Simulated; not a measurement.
## ScCl3 bilayer, AB: dipole of the cell against applied field, fitted and tested on a withheld row

System: ScCl3 bilayer, AB, 12 Cl and 4 Sc in the cell. Cell as run: a = 6.378, b = 6.378, c = 26.775 Å, angles 90.0, 90.0, 120.0°, 16 atoms. From the study “ScCl3 bilayer (AB) in a perpendicular field”.

Method: plane-wave DFT, r2SCAN-D4, built-in PAW; response to a field along the normal, atoms held. The program's warnings: xc potential rough in thin density. Semilocal functionals give gaps that are too small, and excitons are not included.

The table, with one value held back:

```tsv
applied field (V/Å)	dipole of the cell (e·Å)
-0.3	-0.453
-0.1	?
0	0.000
0.1	0.151
0.5	0.755
```

**Question.** Fit the rows given and predict the dipole of the cell at applied field = -0.1 V/Å.

**Law.** In a weak field the induced dipole is proportional to the field, so the points should lie on a straight line whose intercept is the permanent dipole. In symbols, p = c0 + c1 F, with dipole of the cell in e·Å.

**Fit.** Least squares on 4 rows: the means are 0.075 for F and 0.11325 for the value; the sums about the means are Sxx = 0.3275 and Sxy = 0.494525. So c1 = Sxy/Sxx = 1.51 and c0 = 0.11325 − c1 × 0.075 = 0.

```tsv
applied field (V/Å)	computed	fit	computed − fit
-0.3	-0.453	-0.4530	0.0000
0	0.000	0.0000	0.0000
0.1	0.151	0.1510	0.0000
0.5	0.755	0.7550	0.0000
```

The slope, 1.51 e Å²/V, is the response of the cell; times 14.40 eV Å it is a polarisability volume α of 21.7 Å³. Over the cell's area of 35.23 Å², 4πα/A = 7.76 Å, which in a slab model is d (1 − 1/ε).

**Prediction.** At applied field = -0.1 V/Å the law predicts -0.1510 e·Å. The computed value is -0.151 e·Å, within one unit of its last digit of the prediction. The row lies between fitted rows, so this is an interpolation. The miss is of the size of the rounding of the printed values.

Measured cost of this study's runs, whether or not they are used above (r2SCAN-D4, ScCl3, 16 atoms, k-mesh 12×12×1, cutoff 500 eV), all on 4 threads of Arm Neoverse V1, shared host:

| run | runs | wall time |
| --- | --- | --- |
| SCF, bands and DOS | 2 | 4.4 to 4.6 min each |
| SCF and bands | 3 | 3.7 to 4 min each |

[Logs are printed without paths, hosts, clocks, repeated set-up lines and the standing remarks that a program may print on its own settings, such as how far it seeks lower states.]

[Hosts, paths, dates, database ids (printed as entryN), source tags and the programs' standing remarks are cut or masked in the printed files.]

[Maps of the electrostatic potential energy from the program leave out the sawtooth potential of an applied field or a dipole correction, so their vacuum need not be flat; planar profiles and work functions include it.]
